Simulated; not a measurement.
**The Cl-CC-Cl chair monolayer between two gates**

How does the Cl-CC-Cl chair monolayer take up charge from its gate?

Program: an electronic-structure code. Level of theory: plane-wave DFT, PBEsol-D3(BJ), built-in PAW, in the first sound run; inputs show where later runs differ. Results are calculated unless marked as measured.

## Step 1: The structure

The cell holds 4 atoms: 2 Cl and 2 C. Cell: a = 2.508 Å, b = 2.508 Å, c = 39.167 Å, α = 90.0°, β = 90.0°, γ = 120.0°. Vacuum lies along c.

## Step 2: Relaxation

The starting cell is a guess, so the in-plane lattice and the atoms are relaxed first, with the slab cut off from its images along the normal.

The input, input.yaml:

```yaml
crystal:
  lattice:
    - [2.508, 0.0, 0.0]
    - [-1.254, 2.1719917127, 0.0]
    - [0.0, 0.0, 39.1666666664]
  atoms:
    - { symbol: Cl, position: [0.6666666667, 0.3333333333, 0.4480851064] }
    - { symbol: C, position: [0.6666666667, 0.3333333333, 0.4935319149] }
    - { symbol: C, position: [0.3333333333, 0.6666666667, 0.5064680851] }
    - { symbol: Cl, position: [0.3333333333, 0.6666666667, 0.5519148936] }
  periodic: [true, true, false]
kpoints:
  mp_grid: { grid: [18, 18, 1] }
hamiltonian:
  xc: pbesol
  dispersion: d3bj
scf:
  occupations: { method: fermi_dirac, width: 0.05 }
  convergence: { dr2_threshold: 1.0e-09 }
relax:
  f_tol: 0.004
  max_steps: 90
  cell: {}
output:
  write_potential: true
  write_density: true
  volumetric_format: npy
```

Started as:

```sh
dft run input.yaml --threads 4 --pin off --max-ram 6144MiB --backend cpu --events-out ev --progress --plain --runs-dir out
```

Numbers of over 12 decimals in the logs are rounded to 6 here.

Log:

```text
Warning: relax.cell: scf.convergence.dr2_threshold = 1e-9 eV is looser than the 2.02151793575e-10 eV advised for a relaxation that steers and ends on the stress (1e-10 eV for each atom of the cell: 4, times the square of relax.cell.stress_2d_tol = 0.05 N/m over 14.1 Å (the atoms' height at the walk's start and 5 Å past either face), 3.555e-2 GPa, over a crystal's default 0.05). What an SCF threshold leaves in a stress goes as its square root, and in the free energy as the threshold itself, and one threshold admits the most on a small cell: [figures from the program's tests cut] Set scf.convergence.dr2_threshold to 2.02151793575e-10 eV or tighter. [rest of the remark cut]
Engine: dft, aarch64-unknown-linux-gnu
Pseudopotentials: kind: paw
Pseudopotential: Cl, paw, valence charge 7, recommended cutoff 420 eV (normal), Cl.paw
Pseudopotential: C, paw, valence charge 4, recommended cutoff 420 eV (normal), C.paw
Functional definition: PBEsol
  exchange = pbesol_x
  correlation = pbesol_c
Crystal: 4 atoms, lattice volume = 213.355 Å³
Basis set: ecut = 420 eV, 4145 PW (Γ), exchange–correlation on 36×36×540 points (8 copies of the dense FFT grid, shifted against one another)
Bands: 15, of which v1, the nominal top of the filled ones, is band 11 counted from 1 (10 counted from 0)
Symmetry: 12 space group operations
Space group: P-3m1 (ITA 164), of the structure as read, at distance tolerance 6.0e-5 Å
k-points: 37 of 324
Non-local potential: Cl, projectors of the file, l = 0: 2, l = 1: 2, l = 2: 2
Non-local potential: C, projectors of the file, l = 0: 2, l = 1: 2, l = 2: 1
PAW form: soft (Blöchl's): semilocal exchange-correlation on the pseudo side does not see the compensation charge
PAW frozen core: Cl, regenerated for the run's functional, and the local potential with it (the file was generated under x = pbe(κ = 0.804, μ = 0.219515), c = pbe(β = 0.066725))
PAW frozen core: C, regenerated for the run's functional, and the local potential with it (the file was generated under x = pbe(κ = 0.804, μ = 0.219515), c = pbe(β = 0.066725))
PAW one-centre angular grid: Cl, 110 points (default); XC on 64 Gauss nodes
PAW one-centre angular grid: C, 110 points (default); XC on 64 Gauss nodes
Initial density: superposition of atomic densities (neutral atoms: chi_scale 0, normalization atom), corrected by the library's trained network
Initial wavefunctions: pseudopotential atomic-orbital guess
Functional: x = pbesol(κ = 0.804, μ = 0.123457), c = pbesol(β = 0.046)
SCF iter   1: F=—  HF=-2610.768069 eV  |F-HF|=—  |Δ(HF+E_count)|=         —  Δρ=7.06e-3  dr2=4.12e-1  ethr=1.77e-3  ⟨swp⟩=14.1  Hψ=6014  notcnv=0
preconditioner: auto → LDOS  [insulator: Δε(μ)=0.163 eV  Ē_g=13.238 eV  σ=0.050 eV  W_gap=0.59  n_scr=22 (ndim 8)  ℏωp=11.9 eV  f_vac=0.785  D(μ)=0.52/eV (n_scr^D=8)  ε∞_Penn≈1.8  β→1.0]
SCF iter   2: F=—  HF=-2610.790024 eV  |F-HF|=—  |Δ(HF+E_count)|=   2.20e-2  Δρ=7.57e-3  dr2=5.25e-1  ethr=1.77e-3  ⟨swp⟩=6.4  Hψ=1842  notcnv=0  defer=1
SCF iter   3: F=—  HF=-2610.700551 eV  |F-HF|=—  |Δ(HF+E_count)|=   8.95e-2  Δρ=7.66e-4  dr2=1.09e-3  ethr=1.77e-3  ⟨swp⟩=4.1  Hψ=1330  notcnv=0  defer=2
SCF iter   4: F=—  HF=-2610.700603 eV  |F-HF|=—  |Δ(HF+E_count)|=   5.26e-5  Δρ=2.20e-4  dr2=6.93e-5  ethr=4.94e-6  ⟨swp⟩=4.5  Hψ=1888  notcnv=0
SCF iter   5: F=—  HF=-2610.700696 eV  |F-HF|=—  |Δ(HF+E_count)|=   9.23e-5  Δρ=5.33e-5  dr2=1.19e-5  ethr=3.15e-7  ⟨swp⟩=3.8  Hψ=1502  notcnv=0
SCF iter   6: F=—  HF=-2610.700694 eV  |F-HF|=—  |Δ(HF+E_count)|=   1.69e-6  Δρ=7.45e-6  dr2=2.17e-7  ethr=5.39e-8  ⟨swp⟩=2.9  Hψ=1029  notcnv=0
SCF iter   7: F=—  HF=-2610.700658 eV  |F-HF|=—  |Δ(HF+E_count)|=   3.59e-5  Δρ=2.98e-6  dr2=2.29e-8  ethr=9.87e-10  ⟨swp⟩=3.6  Hψ=1429  notcnv=0
SCF iter   8: F=-2610.700658 eV  HF=-2610.700658 eV  |F-HF|=2.91e-10  |Δ(HF+E_count)|=   3.64e-9  Δρ=4.56e-7  dr2=6.23e-10  ethr=4.55e-12  ⟨swp⟩=11.1  Hψ=5711  notcnv=0
SCF 1 converged in 8 iterations: F = -2610.700658 eV  dr2 = 6.23e-10
  greatest PAW one-centre occupation: 0.922 electrons in one spin orbital (limit 2), on the Cl atom at site 3 (counted from 0), in its partial waves of l = 0
relax step   1: F+E_penalty+E_count = -2610.70065814 eV  Δ(F+E_penalty+E_count) = +0.000e0 eV  max|allowed force component| = 2.045e0 eV/Å  Δτ_max = 0.0000 Å  P = +48.104 N/m  Ω = 213.355 Å³  fix = [c, alpha, beta]  reactions: c +0.000 N/m  (8 SCF iters, accepted)
Crystal: 4 atoms, lattice volume = 234.667 Å³
Basis set: ecut = 420 eV, 4709 PW (Γ), exchange–correlation on 36×36×540 points (8 copies of the dense FFT grid, shifted against one another)
Initial density: handed on by an earlier stage of this run
Initial wavefunctions: those handed on with the density
iter 1 solved again at ethr=2.07e-3 eV; its pass at ethr=3.10e-3 eV (dr2=4.55e-1 eV) is discarded
SCF iter   1: F=—  HF=-2612.049766 eV  |F-HF|=—  |Δ(HF+E_count)|=         —  Δρ=9.03e-3  dr2=4.58e-1  ethr=2.07e-3  ⟨swp⟩=1.2  Hψ=5792  notcnv=0
preconditioner: auto → LDOS  [insulator: Δε(μ)=0.181 eV  Ē_g=13.115 eV  σ=0.050 eV  W_gap=0.51  n_scr=22 (ndim 8)  ℏωp=11.4 eV  f_vac=0.792  D(μ)=0.68/eV (n_scr^D=8)  ε∞_Penn≈1.8  β→1.0]
SCF iter   2: F=—  HF=-2611.943502 eV  |F-HF|=—  |Δ(HF+E_count)|=   1.06e-1  Δρ=3.11e-3  dr2=3.22e-2  ethr=2.07e-3  ⟨swp⟩=4.5  Hψ=1407  notcnv=0
SCF iter   3: F=—  HF=-2611.940095 eV  |F-HF|=—  |Δ(HF+E_count)|=   3.41e-3  Δρ=9.58e-4  dr2=5.70e-3  ethr=1.46e-4  ⟨swp⟩=3.8  Hψ=1659  notcnv=0
SCF iter   4: F=—  HF=-2611.938986 eV  |F-HF|=—  |Δ(HF+E_count)|=   1.11e-3  Δρ=1.88e-4  dr2=5.52e-5  ethr=2.59e-5  ⟨swp⟩=3.1  Hψ=1045  notcnv=0
SCF iter   5: F=—  HF=-2611.939009 eV  |F-HF|=—  |Δ(HF+E_count)|=   2.33e-5  Δρ=3.77e-5  dr2=4.07e-6  ethr=2.51e-7  ⟨swp⟩=3.6  Hψ=1487  notcnv=0
SCF iter   6: F=—  HF=-2611.939013 eV  |F-HF|=—  |Δ(HF+E_count)|=   3.22e-6  Δρ=7.58e-6  dr2=4.59e-7  ethr=1.85e-8  ⟨swp⟩=3.0  Hψ=1166  notcnv=0
SCF iter   7: F=—  HF=-2611.938976 eV  |F-HF|=—  |Δ(HF+E_count)|=   3.70e-5  Δρ=1.16e-6  dr2=1.75e-8  ethr=2.09e-9  ⟨swp⟩=2.7  Hψ=1039  notcnv=0
SCF iter   8: F=-2611.938976 eV  HF=-2611.938976 eV  |F-HF|=2.86e-10  |Δ(HF+E_count)|=   1.49e-8  Δρ=2.21e-7  dr2=1.27e-10  ethr=4.55e-12  ⟨swp⟩=10.5  Hψ=5508  notcnv=0
SCF 2 converged in 8 iterations: F = -2611.938976 eV  dr2 = 1.27e-10
  greatest PAW one-centre occupation: 0.918 electrons in one spin orbital (limit 2), on the Cl atom at site 3 (counted from 0), in its partial waves of l = 0
[...]
[... from here on, the SCF cycles and remarks between the steps are left out ...]
relax step   4: F+E_penalty+E_count = -2612.73210109 eV  Δ(F+E_penalty+E_count) = -1.708e-1 eV  max|allowed force component| = 1.020e0 eV/Å  Δτ_max = 0.0206 Å  P = -1.048 N/m  Ω = 275.698 Å³  energy of the carried Pulay correction = -1.944e-2 eV  fix = [c, alpha, beta]  reactions: c -0.000 N/m  (8 SCF iters, accepted)
relax step   5: F+E_penalty+E_count = -2612.75321897 eV  Δ(F+E_penalty+E_count) = -2.112e-2 eV  max|allowed force component| = 4.763e-1 eV/Å  Δτ_max = 0.0116 Å  P = -0.815 N/m  Ω = 275.536 Å³  energy of the carried Pulay correction = -1.940e-2 eV  fix = [c, alpha, beta]  reactions: c -0.000 N/m  (7 SCF iters, accepted)
relax step   6: F+E_penalty+E_count = -2612.76371110 eV  Δ(F+E_penalty+E_count) = -1.049e-2 eV  max|allowed force component| = 2.807e-2 eV/Å  Δτ_max = 0.0132 Å  P = -0.181 N/m  Ω = 274.514 Å³  energy of the carried Pulay correction = -1.912e-2 eV  fix = [c, alpha, beta]  reactions: c -0.000 N/m  (7 SCF iters, accepted)
relax step   7: F+E_penalty+E_count = -2612.76391543 eV  Δ(F+E_penalty+E_count) = -2.043e-4 eV  max|allowed force component| = 1.323e-2 eV/Å  Δτ_max = 0.0016 Å  P = -0.000 N/m  Ω = 274.145 Å³  energy of the carried Pulay correction = -1.902e-2 eV  fix = [c, alpha, beta]  reactions: c -0.000 N/m  (6 SCF iters, accepted)
relax step   8: F+E_penalty+E_count = -2612.76391760 eV  Δ(F+E_penalty+E_count) = -2.162e-6 eV  max|allowed force component| = 1.045e-4 eV/Å  Δτ_max = 0.0003 Å  P = -0.000 N/m  Ω = 274.152 Å³  energy of the carried Pulay correction = -1.902e-2 eV  fix = [c, alpha, beta]  reactions: c -0.000 N/m  (5 SCF iters, accepted)
relax step   9: F+E_penalty+E_count = -2612.84655092 eV  Δ(F+E_penalty+E_count) = -8.263e-2 eV  max|allowed force component| = 2.467e-2 eV/Å  Δτ_max = 0.0000 Å  P = +1.544 N/m  Ω = 274.152 Å³  fix = [c, alpha, beta]  reactions: c +0.000 N/m  stress off target by 1.54e0 N/m on what of the cell is left free  SCF on the basis re-selected at this cell (its energy is not comparable with the rows above)  (7 SCF iters)
relax step  10: F+E_penalty+E_count = -2612.84970886 eV  Δ(F+E_penalty+E_count) = -3.158e-3 eV  max|allowed force component| = 1.837e-3 eV/Å  Δτ_max = 0.0012 Å  P = +0.152 N/m  Ω = 277.083 Å³  energy of the carried Pulay correction = -7.937e-4 eV  fix = [c, alpha, beta]  reactions: c +0.000 N/m  (6 SCF iters, accepted)
relax step  11: F+E_penalty+E_count = -2612.84965804 eV  Δ(F+E_penalty+E_count) = +5.081e-5 eV  max|allowed force component| = 1.732e-4 eV/Å  Δτ_max = 0.0001 Å  P = +0.005 N/m  Ω = 277.405 Å³  energy of the carried Pulay correction = -8.849e-4 eV  fix = [c, alpha, beta]  reactions: c +0.000 N/m  (6 SCF iters, accepted)
iter 1 solved again at ethr=1.46e-6 eV; its pass at ethr=3.10e-3 eV (dr2=3.21e-4 eV) is discarded
SCF iter   1: F=—  HF=-2612.850456 eV  |F-HF|=—  |Δ(HF+E_count)|=         —  Δρ=2.11e-5  dr2=1.63e-7  ethr=1.46e-6  ⟨swp⟩=4.6  Hψ=7329  notcnv=0
eigensolver tolerance schedule: the retry pair's looser diagonalisation over-reported the residual by 1964.89 of it (diagonalisation noise at 12.27 of the residual, at the tolerance the schedule requests for it); recorded, not acted on — ethr = c·dr2/N_el stays at c = 1.0e-1
preconditioner: auto → Resta (q_TF=auto, 1.788 Å⁻¹)  ε∞=1.7  [insulator: Δε(μ)=1.317 eV  Ē_g=12.433 eV  σ=0.050 eV  W_gap=1.00  n_scr=22 (ndim 8)  ℏωp=10.5 eV  f_vac=0.802  D(μ)=0.00/eV (n_scr^D=0)  ε∞_Penn≈1.7  vacuum switching on, ρ_ref=1.1e-2 e/Å³]
SCF iter   2: F=—  HF=-2612.850502 eV  |F-HF|=—  |Δ(HF+E_count)|=   4.65e-5  Δρ=1.05e-5  dr2=4.03e-8  ethr=7.42e-10  ⟨swp⟩=4.5  Hψ=1746  notcnv=0
SCF iter   3: F=—  HF=-2612.850522 eV  |F-HF|=—  |Δ(HF+E_count)|=   1.92e-5  Δρ=2.68e-6  dr2=3.23e-8  ethr=1.83e-10  ⟨swp⟩=3.4  Hψ=1247  notcnv=0
SCF iter   4: F=-2612.850524 eV  HF=-2612.850523 eV  |F-HF|=2.01e-7  |Δ(HF+E_count)|=   1.81e-6  Δρ=6.53e-7  dr2=9.44e-10  ethr=4.55e-12  ⟨swp⟩=16.3  Hψ=5919  notcnv=0
SCF 12 converged in 4 iterations: F = -2612.850524 eV  dr2 = 9.44e-10
relax step  12: F+E_penalty+E_count = -2612.85052357 eV  Δ(F+E_penalty+E_count) = -8.655e-4 eV  max|allowed force component| = 1.653e-4 eV/Å  Δτ_max = 0.0000 Å  P = +0.008 N/m  Ω = 277.405 Å³  fix = [c, alpha, beta]  reactions: c +0.000 N/m  stress off target by 7.50e-3 N/m on what of the cell is left free  SCF on the basis re-selected at this cell (its energy is not comparable with the rows above)  (4 SCF iters)
basis re-selected at this cell: Δ(F+E_penalty+E_count) = -8.655e-4 eV, ΔP = +0.003 N/m vs the last step (what re-selecting the basis moved, of the pressure what is left beyond the Pulay correction that the steps carried, after the strain that the cell walked since its last selection, with what the two solves' SCF thresholds leave and, on support functions, any second-order correction that the steps lacked; it is no m [...]
WARN: The output density's exchange-correlation potential varies sharply where the density is thin. Do not read a vacuum level from v_tot or v_xc, or from such a field of the output density. On a cell that repeats whose density bears no net charge and no dipole along the vacuum's axis use v_es (v_loc + v_h of the components); under efield.dipole_correction with no amplitude use v_es + v_field, which holds any externa [...]
SCF converged after 4 iterations
Free energy (F): -2612.850524 eV
Harris-Foulkes:  -2612.850523 eV  (|F-HF|=2.01e-7)
Internal energy: -2612.850524 eV  (E = F + TS)
E sigma→0 (E₀):  -2612.850524 eV
Entropy (-TS):   -0.000000 eV (-0.000 meV/atom)
Fermi energy:    -2.972500 eV
--- Per-component energies (eV) ---
  E_band       = -272.118920
  E_kinetic    = 497.331406
  E_local      = -49191.537423  (includes V_loc(G=0)·N_el)
  E_nonlocal   = 110.429896
  E_hartree    = 24338.925359
  E_xc         = -306.235655
  E_vxc        = -360.053755  (∫ρ·V_xc dr)
  E_paw        = -1472.725127  (= ΣΔE_a)
  E_vpaw       = -6.141964  (= ΣTr[D̂ρ^β])
  E_aug_tail   = 0.000199  (compensation charges beyond the density's cutoff)
  E_ewald      = 23411.193166
  E_disp       = -0.431409  (pairwise vdW)
  E_core_change = 0.199065  (= ΣΔE_core)
  E_smearing   = -0.000000  (= −TS)
  E_closure    = 0.000000  (closes the sum)
  Σ components = -2612.850524   (vs F -2612.850524, Δ=0.00e0)
--- Forces (eV/Å), atoms counted from 1 ---
  atom   1  Cl     0.00000000    -0.00000000     0.00016529
  atom   2  C      0.00000000     0.00000000     0.00007678
  atom   3  C      0.00000000    -0.00000000    -0.00007678
  atom   4  Cl     0.00000000     0.00000000    -0.00016529
  max |Σ_I F_I| component: 1.85e-32 eV/Å
--- 2D stress c σ (N/m, compression-positive) ---
        0.007502       0.000000      -0.000000
        0.000000       0.007502       0.000000
       -0.000000       0.000000       0.000000
  P = ½ c Tr σ = 0.0075 N/m
--- Band table (eV; the first three rows and the last of 37) ---
  k-point 0: bands = [... 7 lower, -4.9207, -4.9207, -3.6485, -3.6485, -2.3321, -1.7268, -0.8669, 0.0373]
  k-point 1: bands = [... 7 lower, -5.1478, -4.9529, -3.8927, -3.6987, -2.2478, -1.5279, -0.8104, 0.0347]
  k-point 2: bands = [... 7 lower, -5.7388, -5.0537, -4.5429, -3.8397, -2.0572, -1.1698, -0.6806, 0.2095]
  k-point 36: bands = [... 7 lower, -9.5056, -8.3273, -8.3273, -8.0964, 0.3215, 0.3215, 1.2619, 2.9353]
  the weakly bound empty levels are not read free of the cell's end (no_gap_told)
--- Relaxed structure (10 steps of the walk, 10 accepted, 2 SCFs on fresh bases) ---
  F+E_penalty+E_count = -2612.85052357 eV   max|allowed force component| = 1.653e-4 eV/Å   (the final SCF, on the basis selected at the relaxed cell)
  cell:  # Å, volume = 277.4047 Å³
    - [2.859784, 0, 0]
    - [-1.429892, 2.476646, 0]
    - [0, 0, 39.1666666664]
  atoms:
    - { symbol: Cl, position: [0.666667, 0.333333, 0.449117] }
    - { symbol: C, position: [0.666667, 0.333333, 0.493640] }
    - { symbol: C, position: [0.333333, 0.666667, 0.506360] }
    - { symbol: Cl, position: [0.333333, 0.666667, 0.550883] }
```

Wall time 21 s (4 threads of Arm Neoverse V2, shared host); peak memory 0.61 GiB; 81 s of CPU time.

Relaxation path:

| step | energy less that of the first step (eV) | largest force component (eV/Å) | volume (Å³) |
| --- | --- | --- | --- |
| 1 | 0.0000 | 2.0451 | 213.35 |
| 2 | -1.2383 | 0.8247 | 234.67 |
| 3 | -1.8606 | 1.0766 | 256.99 |
| 4 | -2.0314 | 1.0197 | 275.70 |
| 5 | -2.0526 | 0.4763 | 275.54 |
| 6 | -2.0631 | 0.0281 | 274.51 |
| 7 | -2.0633 | 0.0132 | 274.14 |
| 8 | -2.0633 | 0.0001 | 274.15 |
| 9* | -2.1459 | 0.0247 | 274.15 |
| 10 | -2.1491 | 0.0018 | 277.08 |
| 11 | -2.1490 | 0.0002 | 277.40 |
| 12* | -2.1499 | 0.0002 | 277.40 |

Relaxation steps marked * repeat the geometry before them on a plane-wave basis chosen anew for their cell, so energy and pressure can jump there.

Forces are held to the 12 operations that the run works with; a distortion that breaks them can't arise in this run.

| cell as run | before | after | change |
| --- | --- | --- | --- |
| a (Å) | 2.508 | 2.860 | +14.0 % |
| b (Å) | 2.508 | 2.860 | +14.0 % |

The atoms that moved most (Å, along periodic axes as changes of fractional coordinates times the final cell, across vacuum about the mean position):

| atom | dx | dy | dz | length |
| --- | --- | --- | --- | --- |
| Cl1 | 0.000 | 0.000 | 0.040 | 0.040 |
| Cl4 | 0.000 | 0.000 | -0.040 | 0.040 |

The relaxed structure:

```xyz
4
Lattice="2.8598 0.0000 0.0000 -1.4299 2.4766 0.0000 0.0000 0.0000 39.1667" Properties=species:S:1:pos:R:3
Cl    1.4299    0.8255   17.5904
C     1.4299    0.8255   19.3342
C     0.0000    1.6511   19.8324
Cl    0.0000    1.6511   21.5762
```

The lattice constant a goes from 2.508 to 2.860 Å.

[end of part 1 of 4]

[Logs are printed without paths, hosts, clocks, repeated set-up lines and the standing remarks that a program may print on its own settings, such as how far it seeks lower states.]

[Hosts, paths, dates, database ids (printed as entryN), source tags and the programs' standing remarks are cut or masked in the printed files.]

[Maps of the electrostatic potential energy from the program leave out the sawtooth potential of an applied field or a dipole correction, so their vacuum need not be flat; planar profiles and work functions include it.]
